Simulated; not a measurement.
# 3-layer 1T-MnSe2 (AA) in a perpendicular field, part 3 of 4

What dipole does a perpendicular field induce in the 3-layer 1T-MnSe2 (AA)? A positive field points along +c.

Plane-wave DFT, PBE-D3(BJ), built-in PAW.

So far. Step 6 (Single point, field 0.1 V/Å): The dipole is 0.0946 e·Å. Step 7 (Atoms held, field 0.2 V/Å): The dipole is 0.189 e·Å.

## Step 8: Single point, field 0.3 V/Å

Input file input.yaml:

```yaml
crystal:
  lattice:
    - [3.4395975368, 0.0, 0.0]
    - [-1.7197987684, 2.9787788457, 0.0]
    - [0.0, 0.0, 32.4316687818]
  atoms:
    - { symbol: Se, position: [0.6666666667, 0.3333333333, 0.2775065341], spin: -0.06 }
    - { symbol: Mn, position: [0.0, 0.0, 0.3222963936], spin: 2.72 }
    - { symbol: Se, position: [0.3333333333, 0.6666666667, 0.3663745381], spin: -0.06 }
    - { symbol: Se, position: [0.6666666667, 0.3333333333, 0.4557860223], spin: -0.06 }
    - { symbol: Mn, position: [0.0, 0.0, 0.5], spin: 2.7 }
    - { symbol: Se, position: [0.3333333333, 0.6666666667, 0.5442139777], spin: -0.06 }
    - { symbol: Se, position: [0.6666666667, 0.3333333333, 0.6336254619], spin: -0.06 }
    - { symbol: Mn, position: [0.0, 0.0, 0.6777036064], spin: 2.72 }
    - { symbol: Se, position: [0.3333333333, 0.6666666667, 0.7224934659], spin: -0.06 }
magnetization:
  spin_polarized: true
kpoints:
  mp_grid: { grid: [18, 18, 1] }
  band_path:
    path: [[0, 0, 0], [0.5, 0, 0], [0.33333333, 0.33333333, 0], [0, 0, 0]]
    npoints: 16
hamiltonian:
  xc: pbe
  dispersion: d3bj
scf:
  occupations: { method: fermi_dirac, width: 0.02585 }
  convergence: { dr2_threshold: 1.0e-10 }
efield:
  axis: 3
  dipole_correction: true
  ramp_position: 0.9639
  ramp_width: 0.0723
  amplitude: 0.3
output:
  dos: { projected: true, e_range: [-6, 5] }
  bader: true
  write_potential: true
  write_density: true
  volumetric_format: npy
  elf: true
```

On the command line:

```console
$ dft run input.yaml --threads 4 --pin off --max-ram 12288MiB --backend cpu --events-out ev --progress --plain --runs-dir out
```

Numbers of over 12 decimals in the logs are rounded to 6 here.

The log of the run:

```text
[...]
Crystal: 9 atoms, lattice volume = 332.288 Å³
Basis set: ecut = 420 eV, 6469 PW (Γ)
Bands: 90, of which v1, the nominal top of the filled ones, is band 71 counted from 1 (70 counted from 0)
Symmetry: 6 space group operations
k-points: 37 of 324 (time reversal used)
[...]
Starting moments: Σ|m| = 8.5 μB on 9 of 9 sites
[...]
1     Mn      0.9675     0.0020     2.8455
     2     Se     -0.4808     0.0010    -0.0688
     3     Se     -0.4797     0.0010    -0.0690
     4     Mn      0.9587     0.0020     2.8372
     5     Se     -0.4788     0.0010    -0.0695
     6     Se     -0.4824     0.0010    -0.0678
     7     Mn      0.9690     0.0020     2.8653
     8     Se     -0.4701     0.0010    -0.0688
  estimated error of the sums over rays = 6.4e-4 e
[key lines of the parts left out:]
SCF converged after 14 iterations
Magnetization: 8.1437 μB (74.5718 up, 66.4282 down)
Free energy (F): -44517.995533 eV
Fermi energy:    3.423113 eV
Dipole field:    D = 0.154611 V/Å  (p = 0.283919 e·Å, saw-weighted, corrected)
```

Elapsed: 5.4 min, on 4 threads of Arm Neoverse N1, shared host; peak memory 2.5 GiB; 21 min of CPU time.

The dipole is 0.284 e·Å.

## Step 9: Response, atoms held

This step: plane-wave DFT, PBE-D3(BJ), built-in PAW; response to a field along the normal, atoms held.

The dipoles give the slope, and the difference of two potentials shows where the field is screened.

This step gave:

* equivalent conductor thickness p/(ε₀AE): 16.71 Å
* distance between the outer atoms: 14.43 Å

The dipole of the cell by applied field:

```tsv
applied field (V/Å)	dipole of the cell (e·Å)
-0.050	-0.0473
0.000	0
0.050	0.0473
0.100	0.0946
0.200	0.189
0.300	0.284
```

The total moment stays at 8.14 μB for applied field from -0.05 to 0.3 V/Å.

Local field over the applied field, running mean. From the potentials at -0.05 and 0.05 V/Å; running mean over 2.5 Å. Local field over applied field against z:

```tsv
z (Å)	local field over applied field
4.5	0.998
5.0	0.995
5.5	0.985
6.0	0.959
6.5	0.900
7.0	0.785
7.5	0.625
8.0	0.450
8.5	0.275
9.0	0.134
9.5	0.0538
10.0	0.0209
10.5	0.00433
11.0	0.00229
11.5	0.00414
12.0	0.00215
12.5	0.00170
13.0	0.00481
13.5	0.00692
14.0	0.00696
14.5	0.00467
15.0	0.00183
15.5	1.0e-4
16.0	-5.7e-4
16.5	-5.2e-4
17.0	2.6e-4
17.5	0.00218
18.0	0.00508
18.5	0.00708
19.0	0.00676
19.5	0.00438
20.0	0.00145
20.5	0.00242
21.0	0.00430
21.5	0.00185
22.0	0.00585
22.5	0.0240
23.0	0.0615
23.5	0.150
24.0	0.299
24.5	0.474
25.0	0.648
25.5	0.805
26.0	0.911
26.5	0.964
27.0	0.987
27.5	0.995
28.0	0.998
```

Electrons, planar mean, per unit field. Table of induced electron density by z:

```tsv
z (Å)	induced electron density (e/Å³ per V/Å)
4.5	7.9e-6
5.0	2.4e-5
5.5	7.0e-5
6.0	1.9e-4
6.5	5.1e-4
7.0	0.00125
7.5	0.00260
8.0	0.00347
8.5	0.00165
9.0	8.3e-4
9.5	7.6e-4
10.0	-5.7e-4
10.5	4.2e-5
11.0	3.4e-4
11.5	1.3e-4
12.0	-1.0e-4
12.5	-1.0e-4
13.0	-8.9e-5
13.5	2.1e-5
14.0	9.7e-5
14.5	1.8e-5
15.0	1.2e-5
15.5	2.9e-5
16.0	-2.0e-5
16.5	2.6e-5
17.0	-4.1e-5
17.5	-5.9e-6
18.0	-2.8e-5
18.5	-9.5e-5
19.0	-3.4e-6
19.5	9.6e-5
20.0	1.0e-4
20.5	9.1e-5
21.0	-1.8e-4
21.5	-2.5e-4
22.0	-1.9e-5
22.5	4.4e-4
23.0	-8.2e-4
23.5	-8.4e-4
24.0	-0.00197
24.5	-0.00352
25.0	-0.00240
25.5	-0.00111
26.0	-4.5e-4
26.5	-1.7e-4
27.0	-6.1e-5
27.5	-2.1e-5
28.0	-6.8e-6
```

By hand: between -0.05 and 0.05 V/Å the dipole changes by 0.09462 e·Å, a slope of 0.9462 e·Å²/V. A perfect conductor of thickness t has p = ε₀AEt, so t = 180.95 × 0.9462 / 10.246 = 16.71 Å (e/ε₀ = 180.95 V·Å, A in Å²).

The induced dipole is that of a conductor 16.71 Å thick.

## Step 10: Relaxing in the field, field 0.1 V/Å

This step: plane-wave DFT, PBE-D3(BJ), built-in PAW.

Now the atoms may follow the field. A weak field makes forces of meV/Å to tens of meV/Å, so the force tolerance is set well below the usual one.

input.yaml, as its differences from that of step 8:

```diff
@@ -18,6 +18,3 @@
 kpoints:
-  mp_grid: { grid: [18, 18, 1] }
-  band_path:
-    path: [[0, 0, 0], [0.5, 0, 0], [0.33333333, 0.33333333, 0], [0, 0, 0]]
-    npoints: 16
+  mp_grid: { grid: [12, 12, 1] }
 hamiltonian:
@@ -31,8 +28,9 @@
   dipole_correction: true
-  ramp_position: 0.9639
-  ramp_width: 0.0723
-  amplitude: 0.3
+  ramp_position: 0.9661
+  ramp_width: 0.0678
+  amplitude: 0.1
+relax:
+  f_tol: 0.001
+  max_steps: 60
 output:
-  dos: { projected: true, e_range: [-6, 5] }
-  bader: true
   write_potential: true
@@ -40,2 +38 @@
   volumetric_format: npy
-  elf: true
```

The log of the run:

```text
[...]
Crystal: 9 atoms, lattice volume = 332.288 Å³
Basis set: ecut = 420 eV, 6469 PW (Γ), exchange–correlation on 48×48×450 points (8 copies of the dense FFT grid, shifted against one another)
Bands: 90, of which v1, the nominal top of the filled ones, is band 71 counted from 1 (70 counted from 0)
Symmetry: 6 space group operations
k-points: 19 of 144 (time reversal used)
[...]
Starting moments: Σ|m| = 8.5 μB on 9 of 9 sites
[...]
SCF iter  19: F=-44517.954953 eV  HF=-44517.954953 eV  |F-HF|=1.89e-10  |Δ(HF+E_count)|=  8.00e-11  Δρ=2.82e-8 (↑1.16e-8 ↓2.82e-8)  dr2=5.47e-12  dr2_m=5.08e-13  M=8.243 μB ∫|m|=9.338 μB  ethr=1.00e-12  p=0.095 e·Å  D=5.15e-2 V/Å  ΔV_dip=-1.67 eV  dr2_dipole=4.54e-14  V_vac-E_F(+/−)=5.68/4.39 eV  ⟨swp⟩=4.7  Hψ=14206  notcnv=0
SCF 1 converged in 19 iterations: F = -44517.954953 eV  dr2 = 5.47e-12
[...]
relax step   1: F+E_penalty+E_count = -44517.95495281 eV  Δ(F+E_penalty+E_count) = +0.000e0 eV  max|allowed force component| = 7.149e-3 eV/Å  Δτ_max = 0.0000 Å  (19 SCF iters, accepted)
[...]
SCF iter  12: F=-44517.954980 eV  HF=-44517.954980 eV  |F-HF|=4.22e-10  |Δ(HF+E_count)|=  5.31e-10  Δρ=3.73e-8 (↑3.73e-8 ↓3.19e-8)  dr2=1.54e-11  dr2_m=3.37e-13  M=8.244 μB ∫|m|=9.339 μB  ethr=1.00e-12  p=0.095 e·Å  D=5.16e-2 V/Å  ΔV_dip=-1.67 eV  dr2_dipole=5.78e-13  V_vac-E_F(+/−)=5.67/4.39 eV  ⟨swp⟩=5.0  Hψ=14902  notcnv=0
SCF 2 converged in 12 iterations: F = -44517.954980 eV  dr2 = 1.54e-11
relax step   2: F+E_penalty+E_count = -44517.95497972 eV  Δ(F+E_penalty+E_count) = -2.691e-5 eV  max|allowed force component| = 5.084e-3 eV/Å  Δτ_max = 0.0100 Å  (12 SCF iters, accepted)
SCF iter   1: F=—  HF=-44517.955131 eV  |F-HF|=—  |Δ(HF+E_count)|=         —  Δρ=4.59e-5 (↑4.59e-5 ↓3.08e-5)  dr2=5.17e-6  dr2_m=3.81e-6  M=8.244 μB ∫|m|=9.340 μB  β_m=1.00  ethr=1.28e-8  p=0.095 e·Å  D=5.16e-2 V/Å  ΔV_dip=-1.67 eV  dr2_dipole=1.04e-7  V_vac-E_F(+/−)=5.68/4.39 eV  ⟨swp⟩=3.0  Hψ=6893  notcnv=0  defer=430
[...]
SCF iter  11: F=-44517.954980 eV  HF=-44517.954980 eV  |F-HF|=2.91e-11  |Δ(HF+E_count)|=  1.89e-10  Δρ=4.72e-8 (↑1.83e-8 ↓4.72e-8)  dr2=2.18e-11  dr2_m=8.63e-13  M=8.244 μB ∫|m|=9.341 μB  ethr=1.00e-12  p=0.095 e·Å  D=5.16e-2 V/Å  ΔV_dip=-1.67 eV  dr2_dipole=2.98e-14  V_vac-E_F(+/−)=5.67/4.39 eV  ⟨swp⟩=5.1  Hψ=14600  notcnv=0
SCF 3 converged in 11 iterations: F = -44517.954980 eV  dr2 = 2.18e-11
relax step   3: F+E_penalty+E_count = -44517.95497962 eV  Δ(F+E_penalty+E_count) = +9.663e-8 eV  max|allowed force component| = 7.282e-3 eV/Å  Δτ_max = 0.0009 Å  (11 SCF iters, rejected (line search))
SCF iter   1: F=—  HF=-44517.955141 eV  |F-HF|=—  |Δ(HF+E_count)|=         —  Δρ=3.10e-5 (↑3.10e-5 ↓2.17e-5)  dr2=1.53e-6  dr2_m=1.91e-6  M=8.244 μB ∫|m|=9.340 μB  β_m=1.00  ethr=1.13e-8  p=0.095 e·Å  D=5.16e-2 V/Å  ΔV_dip=-1.67 eV  dr2_dipole=2.71e-8  V_vac-E_F(+/−)=5.67/4.39 eV  ⟨swp⟩=2.3  Hψ=6242  notcnv=0  defer=427
[...]
SCF iter  10: F=-44517.954984 eV  HF=-44517.954984 eV  |F-HF|=5.82e-11  |Δ(HF+E_count)|=  1.46e-11  Δρ=7.17e-8 (↑4.58e-8 ↓7.17e-8)  dr2=6.18e-11  dr2_m=1.13e-12  M=8.244 μB ∫|m|=9.340 μB  ethr=1.00e-12  p=0.095 e·Å  D=5.16e-2 V/Å  ΔV_dip=-1.67 eV  dr2_dipole=8.29e-15  V_vac-E_F(+/−)=5.67/4.39 eV  ⟨swp⟩=5.0  Hψ=14179  notcnv=0
SCF 4 converged in 10 iterations: F = -44517.954984 eV  dr2 = 6.18e-11
relax step   4: F+E_penalty+E_count = -44517.95498369 eV  Δ(F+E_penalty+E_count) = -3.966e-6 eV  max|allowed force component| = 7.566e-4 eV/Å  Δτ_max = 0.0005 Å  (10 SCF iters, accepted)
[...]
the band table was solved once a step of the walk had ended and its energy, with any forces and stress, was formed, with the checks that follow a solve (17632 applications of the Hamiltonian). They found nothing against the state; the energy, forces and stress were not computed again (output.eigenvalues in the input reference)
[...]
SCF converged after 10 iterations
Stability not checked: this state was not tested for a lower state beside it, because the mixer in use, unlike msr1, does not test its closes by its own steps (another_mixer; see scf.mixing.algorithm and scf.lower_state_search)
Magnetization: 8.2437 μB (74.6219 up, 66.3781 down)
Absolute magnetization: 9.3191 μB (∫|ρ↑−ρ↓|, with the PAW one-centre terms)
[...]
Per-site moments (μB) at R_I (Å): [(-0.054034, 1.014892), (2.723874, 1.009376), (-0.056206, 1.009376), (-0.055238, 1.010522), (2.707915, 1.010494), (-0.055420, 1.010494), (-0.056765, 1.009615), (2.729720, 1.009615), (-0.056221, 1.014897)]
Free energy (F): -44517.954984 eV
[...]
Internal energy: -44517.945942 eV  (E = F + TS)
E sigma→0 (E₀):  -44517.950463 eV
Entropy (-TS):   -0.009042 eV (-1.005 meV/atom)
Fermi energy:    3.435429 eV
Dipole field:    D = 0.051596 V/Å  (p = 0.094747 e·Å, saw-weighted, corrected)
Work function:   not extracted (applied field tilts the vacuum); planar V_es + V_field profile in the machine report
[...]
--- Forces (eV/Å), atoms counted from 1 ---
  atom   1  Se     0.00000000     0.00000000    -0.00020156
  atom   2  Mn     0.00000000    -0.00000000     0.00008864
  atom   3  Se     0.00000000    -0.00000000     0.00048395
  atom   4  Se     0.00000000     0.00000000    -0.00075649
  atom   5  Mn     0.00000000     0.00000000    -0.00006971
  atom   6  Se     0.00000000    -0.00000000     0.00053083
  atom   7  Se    -0.00000000     0.00000000    -0.00028267
  atom   8  Mn    -0.00000000     0.00000000     0.00001712
  atom   9  Se     0.00000000    -0.00000000     0.00019089
  max |Σ_I F_I| component: 9.85e-7 eV/Å
--- Band table (eV; the first three rows and the last of 38) ---
  k-point 0 ↑: bands = [... 67 lower, 2.4759, 3.3009, 3.6646, 3.6646, 3.7761, 3.7761, 3.8348, 3.8348, ... 15 higher]
  k-point 1 ↑: bands = [... 67 lower, 2.3685, 3.0738, 3.3735, 3.4984, 3.5748, 3.6325, 3.6957, 3.7684, ... 15 higher]
  k-point 2 ↑: bands = [... 67 lower, 2.2086, 2.5109, 2.6194, 3.0761, 3.2797, 3.3023, 3.4374, 3.5322, ... 15 higher]
  k-point 18 ↓: bands = [... 67 lower, 4.1208, 4.1276, 4.3539, 4.3541, 4.4393, 4.4398, 4.5388, 4.5417, ... 15 higher]
--- Relaxed structure (4 steps of the walk, 3 accepted, 0 SCFs on fresh bases) ---
  F+E_penalty+E_count = -44517.95498369 eV   max|allowed force component| = 7.566e-4 eV/Å
  atoms:
    - { symbol: Se, position: [0.666667, 0.333333, 0.277208] }
    - { symbol: Mn, position: [-3.6537970920897226e-19, 0, 0.321994] }
    - { symbol: Se, position: [0.333333, 0.666667, 0.366078] }
    - { symbol: Se, position: [0.666667, 0.333333, 0.455769] }
    - { symbol: Mn, position: [0, 0, 0.499999] }
    - { symbol: Se, position: [0.333333, 0.666667, 0.544226] }
    - { symbol: Se, position: [0.666667, 0.333333, 0.633903] }
    - { symbol: Mn, position: [3.797560987444989e-19, 0, 0.678018] }
    - { symbol: Se, position: [0.333333, 0.666667, 0.722804] }
```

Wall time 4.8 min (4 threads); peak memory 1.5 GiB.

The steps of the relaxation:

```tsv
step	energy less that of the first step (eV)	largest force component (eV/Å)
1	0.0000	0.0071
2	0.0000	0.0051
3	0.0000	0.0073
4	0.0000	0.0008
```

Relaxation step 3 was tried and not accepted.

Forces are held to the 6 operations that the run works with; a distortion that breaks them can't arise in this run.

The atoms that moved most (Å):

```tsv
atom	dx	dy	dz	length
Mn8	0.000	0.000	0.010	0.010
Se9	0.000	0.000	0.010	0.010
Mn2	0.000	0.000	-0.010	0.010
Se1	0.000	0.000	-0.010	0.010
Se3	0.000	0.000	-0.010	0.010
Se7	0.000	0.000	0.009	0.009
```

Final coordinates:

```xyz
9
Lattice="3.4396 0.0000 0.0000 -1.7198 2.9788 0.0000 0.0000 0.0000 32.4317" Properties=species:S:1:pos:R:3
Se    1.7198    0.9929    8.9903
Mn    0.0000    0.0000   10.4428
Se    0.0000    1.9859   11.8725
Se    1.7198    0.9929   14.7814
Mn    0.0000    0.0000   16.2158
Se    0.0000    1.9859   17.6502
Se    1.7198    0.9929   20.5585
Mn    0.0000    0.0000   21.9892
Se    0.0000    1.9859   23.4417
```

This step gave:

```
energy at zero smearing : -44517.9505 eV
total moment            : 8.244 μB
dipole along the normal : 0.09475 e·Å
```

The relaxation took 4 steps and lowered the energy by 3.1e-5 eV; the largest force on the free atoms ends at 7.6e-4 eV/Å.

The dipole is 0.0947 e·Å.

## Step 11: Field on, atoms free, field -0.1 V/Å

The opposite sign, again from the field-free geometry; the difference of the two cancels what relaxes without a field.

input.yaml, as its differences from that of step 10:

```diff
@@ -30,3 +30,3 @@
   ramp_width: 0.0678
-  amplitude: 0.1
+  amplitude: -0.1
 relax:
```

The log of the run:

```text
[...]
Crystal: 9 atoms, lattice volume = 332.288 Å³
Basis set: ecut = 420 eV, 6469 PW (Γ), exchange–correlation on 48×48×450 points (8 copies of the dense FFT grid, shifted against one another)
Bands: 90, of which v1, the nominal top of the filled ones, is band 71 counted from 1 (70 counted from 0)
Symmetry: 6 space group operations
[...]
- { symbol: Se, position: [0.333333, 0.666667, 0.366097] }
    - { symbol: Se, position: [0.666667, 0.333333, 0.455774] }
    - { symbol: Mn, position: [0, 0, 0.500001] }
    - { symbol: Se, position: [0.333333, 0.666667, 0.544232] }
    - { symbol: Se, position: [0.666667, 0.333333, 0.633921] }
    - { symbol: Mn, position: [3.6440672748251314e-19, 0, 0.678005] }
    - { symbol: Se, position: [0.333333, 0.666667, 0.722791] }
[key lines of the parts left out:]
SCF converged after 11 iterations
Magnetization: 8.2437 μB (74.6219 up, 66.3781 down)
Free energy (F): -44517.954984 eV
Fermi energy:    3.435437 eV
Dipole field:    D = -0.051595 V/Å  (p = -0.094747 e·Å, saw-weighted, corrected)
```

The job ended after 4.9 min (4 threads; peak memory 1.5 GiB; 19 min of CPU time).

Step by step:

```tsv
step	energy less that of the first step (eV)	largest force component (eV/Å)
1	0.0000	0.0071
2	0.0000	0.0051
3	0.0000	0.0092
4	0.0000	0.0006
```

Relaxation step 3 was tried and not accepted.

The run keeps the 6 symmetry operations that it works with, so distortions that break them were not tested.

The atoms that moved most (Å):

```tsv
atom	dx	dy	dz	length
Mn2	0.000	0.000	-0.010	0.010
Se1	0.000	0.000	-0.010	0.010
Mn8	0.000	0.000	0.010	0.010
Se9	0.000	0.000	0.010	0.010
Se7	0.000	0.000	0.010	0.010
Se3	0.000	0.000	-0.009	0.009
```

This step gave:

- dipole along the normal: -0.09475 e·Å

The relaxation took 4 steps and lowered the energy by 3.1e-5 eV; the largest force on the free atoms ends at 6.1e-4 eV/Å.

The dipole is -0.0947 e·Å.

## Step 12: Response, atoms relaxed

This step: plane-wave DFT, PBE-D3(BJ), built-in PAW; response to a field along the normal, atoms relaxed.

The same analysis on the two relaxed runs holds the ionic part too; their mesh is coarser, so small differences from the held value can come from that.

This step gave:

| Property | Result |
| --- | --- |
| equivalent conductor thickness p/(ε₀AE) | 16.73 Å |
| distance between the outer atoms | 14.45 Å |

The dipole of the cell by applied field:

```tsv
applied field (V/Å)	dipole of the cell (e·Å)
-0.1000	-0.0947
0.1000	0.0947
```

The total moment stays at 8.24 μB for applied field from -0.1 to 0.1 V/Å.

Local field over the applied field, running mean. From the potentials at -0.1 and 0.1 V/Å; running mean over 2.5 Å. The local field over applied field by z:

```tsv
z (Å)	local field over applied field
5	0.994
6	0.959
7	0.792
8	0.447
9	0.130
10	-0.00415
11	0.00271
12	0.0202
13	0.00696
14	-0.00456
15	0.00437
16	-0.00111
17	0.00292
18	0.00465
19	0.00547
20	0.0237
21	0.0125
22	-0.00200
23	0.0366
24	0.297
25	0.648
26	0.912
27	0.987
28	0.998
```

The induced electron density oscillates, so the rows of the table below give means over windows of 1 Å about each position, cut where the curve ends. Its maxima inside the range that stand out by 2 % of the span (Å: e/Å³ per V/Å): 7.8: 0.00298, 9.2: 0.00864, 10.8: 0.00665, 11.7: 0.0120, 14.6: 0.00345, 16.0: 8.4e-4, 17.4: 0.00369, 20.3: 0.0113, 21.3: -0.00413, 22.3: 0.00625, 23.6: 0.00722. Its minima: 8.8: -0.00692, 10.1: -0.00586, 11.1: 0.00410, 12.1: -0.0121, 15.0: -0.00328, 16.4: -8.1e-4, 17.9: -0.00387, 20.8: -0.0112, 21.6: -0.00698, 23.2: -0.00892, 24.6: -0.00296.

Electrons, planar mean, per unit field. Induced electron density against z; means over each step:

```tsv
z (Å)	induced electron density (e/Å³ per V/Å)
5	3.0e-5
6	2.3e-4
7	0.00132
8	0.00193
9	8.5e-4
10	-0.00192
11	0.00557
12	-0.00145
13	-9.9e-4
14	9.4e-4
15	-6.5e-4
16	1.5e-4
17	0.00107
18	-0.00140
19	1.1e-4
20	0.00482
21	-0.00590
22	-3.8e-4
23	-0.00307
24	0.00156
25	-0.00219
26	-5.1e-4
27	-7.3e-5
28	-1.0e-5
```

The induced dipole is that of a conductor 16.73 Å thick.

(Continued in part 4 of 4.)

[Logs are printed without paths, hosts, clocks, repeated set-up lines and the standing remarks that a program may print on its own settings, such as how far it seeks lower states.]

[Hosts, paths, dates, database ids (printed as entryN), source tags and the programs' standing remarks are cut or masked in the printed files.]

[Maps of the electrostatic potential energy from the program leave out the sawtooth potential of an applied field or a dipole correction, so their vacuum need not be flat; planar profiles and work functions include it.]
